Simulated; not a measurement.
# Simulated STM of V(110)-(2x2)-In surface alloy, part 2 of 2

Aim: Tersoff-Hamann images and vacuum spectra of V(110)-(2x2)-In surface alloy.

Plane-wave DFT, PBE-D3(BJ), built-in PAW (the session's first sound run).

So far, work function, upper face (eV): step 2 (relaxing the slab) 4.45; step 3 (band densities for the images) 4.45.

**4. Another functional: hamiltonian.xc = "rpbe"**

This step: plane-wave DFT, RPBE, built-in PAW; Tersoff-Hamann images, but for the change named below.

The geometry is kept and the functional is RPBE; other changes against the main runs: but for the change named below files and no dispersion term, which doesn't act on the electrons.

Contents of input.yaml:

```yaml
crystal:
  lattice:
    - [5.2307934389, 0.0, 0.0]
    - [1.743597813, 4.9316393488, 0.0]
    - [0.0, 0.0, 23.7063874376]
  atoms:
    - { symbol: V, position: [0.0, 0.0, 0.3585531546] }
    - { symbol: V, position: [0.0, 0.5, 0.3585531546] }
    - { symbol: V, position: [0.5, 0.0, 0.3585531546] }
    - { symbol: V, position: [0.5, 0.5, 0.3585531546] }
    - { symbol: V, position: [0.25, 0.25, 0.4486327791] }
    - { symbol: V, position: [0.25, 0.75, 0.4486327791] }
    - { symbol: V, position: [0.75, 0.25, 0.4486327791] }
    - { symbol: V, position: [0.75, 0.75, 0.4486327791] }
    - { symbol: V, position: [0.0035994782, 0.0035994782, 0.5328118098] }
    - { symbol: V, position: [0.0027843672, 0.4972156328, 0.5351760568] }
    - { symbol: V, position: [0.4972156328, 0.0027843672, 0.5351760568] }
    - { symbol: V, position: [0.4964005218, 0.4964005218, 0.5328118098] }
    - { symbol: V, position: [0.25, 0.25, 0.6212177064] }
    - { symbol: V, position: [0.25, 0.75, 0.6111640013] }
    - { symbol: V, position: [0.75, 0.25, 0.6111640013] }
    - { symbol: In, position: [0.75, 0.75, 0.6469323602] }
kpoints:
  mp_grid: { grid: [12, 12, 1] }
hamiltonian:
  xc: rpbe
scf:
  occupations: { method: fermi_dirac, width: 0.05 }
  convergence: { dr2_threshold: 1.0e-09 }
  n_extra_bands: 31
efield:
  axis: 3
  dipole_correction: true
  ramp_position: 0.97
  ramp_width: 0.06
output:
  band_densities: [{ e_range: [-0.5, 0] }, { e_range: [0, 0.5] }]
  write_potential: true
  write_density: true
  volumetric_format: npy
```

The run is started by

```
dft run input.yaml --threads 4 --pin off --max-ram 6144MiB --backend cpu --events-out ev --progress --plain --runs-dir out
```

Elapsed: 5.1 min, on 4 threads of Arm Neoverse N1, shared host; peak memory 4.5 GiB.

This step gave:

```yaml
energy_at_zero_smearing: -49351.8659 eV
work_function_upper_face: 4.316 eV
work_function_lower_face: 4.738 eV
dipole_along_the_normal: 0.06007 e·Å
decay_constant_at_minus_0p5_v: 1.147 Å⁻¹
decay_constant_at_plus_0p5_v: 1.079 Å⁻¹
step_between_the_vacuum_levels: -0.4214 eV
```

Tip height over the top atom over a1 and a2. Constant current at the density 2.962e-04 e/Å^3, sample bias -0.5 V.

Values in Å, 12 rows by 16 columns, each cell a mean:
```
2.52 2.49 2.46 2.44 2.43 2.45 2.47 2.51 2.54 2.56 2.58 2.59 2.60 2.59 2.58 2.56
2.54 2.50 2.45 2.42 2.41 2.43 2.47 2.51 2.55 2.58 2.61 2.62 2.62 2.62 2.61 2.58
2.55 2.50 2.45 2.41 2.40 2.42 2.46 2.51 2.56 2.59 2.62 2.63 2.63 2.63 2.62 2.59
2.55 2.51 2.46 2.42 2.41 2.42 2.46 2.50 2.55 2.59 2.61 2.63 2.63 2.62 2.61 2.59
2.54 2.51 2.47 2.44 2.43 2.43 2.46 2.50 2.54 2.57 2.59 2.60 2.60 2.60 2.59 2.57
2.52 2.49 2.47 2.45 2.44 2.44 2.46 2.49 2.51 2.54 2.55 2.56 2.57 2.56 2.56 2.54
2.49 2.47 2.46 2.44 2.44 2.44 2.45 2.47 2.48 2.49 2.49 2.50 2.50 2.50 2.50 2.50
2.46 2.45 2.44 2.43 2.43 2.43 2.44 2.45 2.45 2.45 2.44 2.44 2.44 2.45 2.46 2.46
2.44 2.44 2.43 2.42 2.42 2.42 2.43 2.44 2.44 2.43 2.42 2.40 2.40 2.41 2.42 2.43
2.44 2.44 2.43 2.42 2.42 2.42 2.43 2.44 2.45 2.45 2.44 2.42 2.42 2.42 2.43 2.44
2.47 2.46 2.45 2.44 2.43 2.44 2.45 2.47 2.48 2.49 2.49 2.49 2.48 2.48 2.48 2.48
2.50 2.48 2.46 2.44 2.44 2.45 2.47 2.49 2.51 2.53 2.54 2.54 2.54 2.54 2.53 2.52
```
Columns: a1 from 0 to 0.944; rows upwards: a2 from 0 to 0.944.

Tip height over the top atom over a1 and a2. Constant current at the density 4.403e-04 e/Å^3, sample bias +0.5 V.

Ten even steps from '0' (2.39 Å) to '9' (2.67 Å):
```
211112234566776543
321001234567888764
421000124578999875
431000023578999986
532000013468999987
542100012457899987
543210012346788876
543221111234567766
433222211223445555
332222222112233444
322222222111112233
222222222210000122
222222222210000012
222222222221000001
222222222222100001
122222222333221111
122222223344433221
211222233455554432
```
Columns: a1 from 0 to 0.944; rows upwards: a2 from 0 to 0.944.

The work function comes to 4.32 eV, -0.13 eV from the first level.

**5. Another functional: hamiltonian.xc = "lda"**

This step: plane-wave DFT, LDA, built-in PAW; Tersoff-Hamann images, but for the change named below.

The geometry is kept and the functional is LDA; other changes against the main runs: but for the change named below files and no dispersion term, which doesn't act on the electrons.

input.yaml, as its differences from that of step 4:

```diff
@@ -25,3 +25,3 @@
 hamiltonian:
-  xc: rpbe
+  xc: lda
 scf:
```

Elapsed: 5 min, on 4 threads; peak memory 4.5 GiB; 20 min of CPU time.

Numbers from this step:

```yaml
energy_at_zero_smearing: -48355.2119 eV
work_function_upper_face: 4.730 eV
work_function_lower_face: 5.067 eV
dipole_along_the_normal: 0.04796 e·Å
decay_constant_at_minus_0p5_v: 1.214 Å⁻¹
decay_constant_at_plus_0p5_v: 1.148 Å⁻¹
step_between_the_vacuum_levels: -0.3364 eV
```

Tip height over the top atom over a1 and a2. Constant current at the density 3.046e-04 e/Å^3, sample bias -0.5 V.

Ten even steps from '_' (2.42 Å) to '@' (2.63 Å):
```
==--::........::--++****########**++
++--::..____..::==++**##%%%%%%%%##**
++==::..____..::==**##%%@@@@@@@@%%##
**==::______..::==**##%%@@@@@@@@%%##
**==::..______::==**##%%@@@@@@@@%%##
**==::..____..::==++##%%@@@@@@@@%%##
++==::..____..::--++**##%%%%%%%%##**
++--::........::--==++**########****
==--::........::--====++++******++++
--::::........::::------==========--
::::............::::::::::::::::::::
........____..............__........
......________........____________..
......________........____________..
........____................__......
::::............::::::::::::::::::::
--::::........::::----==========----
==--::........::--==++++******++++==
```
Columns: a1 from 0 to 0.944; rows upwards: a2 from 0 to 0.944.

Tip height over the top atom over a1 and a2. Constant current at the density 4.091e-04 e/Å^3, sample bias +0.5 V.

Ten even steps from '0' (2.40 Å) to '9' (2.67 Å):
```
211112233456776543
211001234567888754
321000124578999875
421000023578999986
532000012468999987
542100012357899987
543210011245788876
433221111234567765
433222211122345554
332222222111223443
322222222111112233
222223322210000122
222223322210000012
222332222221000001
222332222222100001
122222222333221111
122222223334432211
111222233445554322
```
Columns: a1 from 0 to 0.944; rows upwards: a2 from 0 to 0.944.

The work function comes to 4.73 eV, +0.28 eV from the first level.

**6. Varying the input**

This step: plane-wave DFT, PBE-D3(BJ), built-in PAW; Tersoff-Hamann images.

A run with a changed input: it repeats the earlier run that gave the images with kpoints.mp_grid.grid from [12, 12, 1] to [3, 3, 1]; its output block differs too.

input.yaml, as its differences from that of step 5:

```diff
@@ -23,5 +23,6 @@
 kpoints:
-  mp_grid: { grid: [12, 12, 1] }
+  mp_grid: { grid: [3, 3, 1] }
 hamiltonian:
-  xc: lda
+  xc: pbe
+  dispersion: d3bj
 scf:
```

It took 33 s on 4 threads; peak memory 1.7 GiB; 1.9 min of CPU time.

| quantity | this run | earlier run | difference |
| --- | --- | --- | --- |
| work function, upper face (eV) | 4.392 | 4.451 | -0.059 |
| work function, lower face (eV) | 4.837 | 4.854 | -0.017 |
| dipole along the normal (e·Å) | 0.06334 | 0.05744 | 0.0059 |
| decay constant at -0.5 V (Å⁻¹) | 1.206 | 1.173 | 0.033 |
| corrugation at -0.5 V, setpoint from 2.5 Å (Å) | 0.1907 | 0.2198 | -0.029 |
| decay constant at +0.5 V (Å⁻¹) | 1.089 | 1.105 | -0.016 |
| corrugation at +0.5 V, setpoint from 2.5 Å (Å) | 0.2955 | 0.2765 | 0.019 |

What moves beyond 0.01 in its unit (for the dipole 0.5 % and 5e-5 e·Å, for corrugations under 0.1 Å a tenth of their size): dipole along the normal (+0.0059 e·Å), work function, upper face (-0.0589 eV), decay constant at -0.5 V (+0.0329 Å⁻¹), corrugation at -0.5 V, setpoint from 2.5 Å (-0.0291 Å) and corrugation at +0.5 V, setpoint from 2.5 Å (+0.0191 Å), among others.

The change shows in the results, which are not taken further.

**7. The same run with other settings**

This step: plane-wave DFT, PBE-D3(BJ), built-in PAW; Tersoff-Hamann images, but for the change named below.

Another changed input: it repeats the earlier run that gave the images with scf.occupations.method from fermi_dirac to cold, scf.occupations.width from 0.05 to 0.005 and hamiltonian.dispersion from d3bj to d4; its output block differs too.

input.yaml, as its differences from that of step 6:

```diff
@@ -23,8 +23,8 @@
 kpoints:
-  mp_grid: { grid: [3, 3, 1] }
+  mp_grid: { grid: [12, 12, 1] }
 hamiltonian:
   xc: pbe
-  dispersion: d3bj
+  dispersion: d4
 scf:
-  occupations: { method: fermi_dirac, width: 0.05 }
+  occupations: { method: cold, width: 0.005 }
   convergence: { dr2_threshold: 1.0e-09 }
```

Elapsed: 4.9 min, on 4 threads; peak memory 4.5 GiB.

Numbers from this step:

| Quantity | Value |
| --- | --- |
| work function, upper face | 4.449 eV |
| work function, lower face | 4.863 eV |
| dipole along the normal | 0.05899 e·Å |
| decay constant at -0.5 V | 1.172 Å⁻¹ |
| decay constant at +0.5 V | 1.104 Å⁻¹ |
| step between the vacuum levels | -0.4138 eV |

Tip height over the top atom over a1 and a2. Constant current at the density 3.012e-04 e/Å^3, sample bias -0.5 V.

Ten even steps from '0' (2.41 Å) to '9' (2.62 Å):
```
532111234567778776
542100134678899887
642100134678999987
642000124679999998
642100024689999997
643100124678999987
643100124578899887
543211123567787776
432211123455666665
332111123334444444
221111112222222333
211000011111101112
111000011110000001
111000011110000001
111000011221110111
221111112233322222
332111123344444443
432111223456666655
```
Columns: a1 from 0 to 0.944; rows upwards: a2 from 0 to 0.944.

Tip height over the top atom over a1 and a2. Constant current at the density 4.229e-04 e/Å^3, sample bias +0.5 V.

Ten even steps from '0' (2.40 Å) to '9' (2.67 Å):
```
211112234566776543
311001234567888754
321000124578999875
431000023578999986
532000013468999987
542100012357899987
543210011345788876
543221111234567766
433222211123345555
333222222111233444
332222222111112233
222223322210000122
222223322210000012
222332222221000001
222332222222100001
122222223333221111
122222233344433211
111222233455554332
```
Columns: a1 from 0 to 0.944; rows upwards: a2 from 0 to 0.944.

```
                                      quantity  this run  earlier run  difference
                work function, upper face (eV)     4.449        4.451     -0.0024
                work function, lower face (eV)     4.863        4.854      0.0085
                 dipole along the normal (e·Å)   0.05899      0.05744      0.0015
                decay constant at -0.5 V (Å⁻¹)     1.172        1.173     -0.0012
corrugation at -0.5 V, setpoint from 2.5 Å (Å)    0.2174       0.2198     -0.0024
                decay constant at +0.5 V (Å⁻¹)     1.104        1.105     -4.5e-4
corrugation at +0.5 V, setpoint from 2.5 Å (Å)    0.2786       0.2765      0.0021
```

What moves beyond 0.01 in its unit (for the dipole 0.5 % and 5e-5 e·Å, for corrugations under 0.1 Å a tenth of their size): dipole along the normal (+0.00155 e·Å).

**8. Outcome**

| Quantity | Value |
| --- | --- |
| work function | 4.45 eV |
| filled states, sample bias -0.1 V, setpoint the mean density at 2.5 Å | corrugation 0.24 Å, highest over In |
| filled states, sample bias -0.1 V, setpoint the mean density at 4 Å | corrugation 0.15 Å, highest 1.5 Å off the nearest upper atom (In) |
| filled states, sample bias -0.5 V, setpoint the mean density at 2.5 Å | corrugation 0.22 Å, highest over In |
| filled states, sample bias -0.5 V, setpoint the mean density at 4 Å | corrugation 0.083 Å, highest over In |
| filled states, sample bias -1 V, setpoint the mean density at 2.5 Å | corrugation 0.33 Å, highest over In |
| filled states, sample bias -1 V, setpoint the mean density at 4 Å | corrugation 0.15 Å, highest over In |
| empty states, sample bias +0.1 V, setpoint the mean density at 2.5 Å | corrugation 0.40 Å, highest over In |
| empty states, sample bias +0.1 V, setpoint the mean density at 4 Å | corrugation 0.28 Å, highest 1.5 Å off the nearest upper atom (In) |
| empty states, sample bias +0.5 V, setpoint the mean density at 2.5 Å | corrugation 0.28 Å, highest over In |
| empty states, sample bias +0.5 V, setpoint the mean density at 4 Å | corrugation 0.094 Å, highest over In |
| empty states, sample bias +1 V, setpoint the mean density at 2.5 Å | corrugation 0.17 Å, highest over In |
| empty states, sample bias +1 V, setpoint the mean density at 4 Å | corrugation 0.043 Å, highest over V |

What this shows: The bright spots lie over In or, by bias and height, over a site between the upper atoms in the filled states and over In or, by bias and height, over a site between the upper atoms or, by bias and height, over V in the empty states, with corrugations from 0.043 to 0.40 Å. Between 3 and 5 Å the density falls as exp(−2κz) with κ from 1.08 to 1.19 Å⁻¹, so the current drops by a factor of 8.7 to 11 per ångström. Windows of 0.1 eV or less hold few states of the mesh, so their images are sensitive to sampling. The Tersoff-Hamann model takes an s-wave tip and leaves out forces between tip and sample. Images nearer than 3 Å are at the edge of what it can describe. The in-plane cell was held at the value typed in, not relaxed. The main runs have no spin polarisation; a magnetic state could lie lower and would change these results. Spin-orbit coupling is left out, which matters for the bands of elements this heavy.

[Logs are printed without paths, hosts, clocks, repeated set-up lines and the standing remarks that a program may print on its own settings, such as how far it seeks lower states.]

[Hosts, paths, dates, database ids (printed as entryN), source tags and the programs' standing remarks are cut or masked in the printed files.]
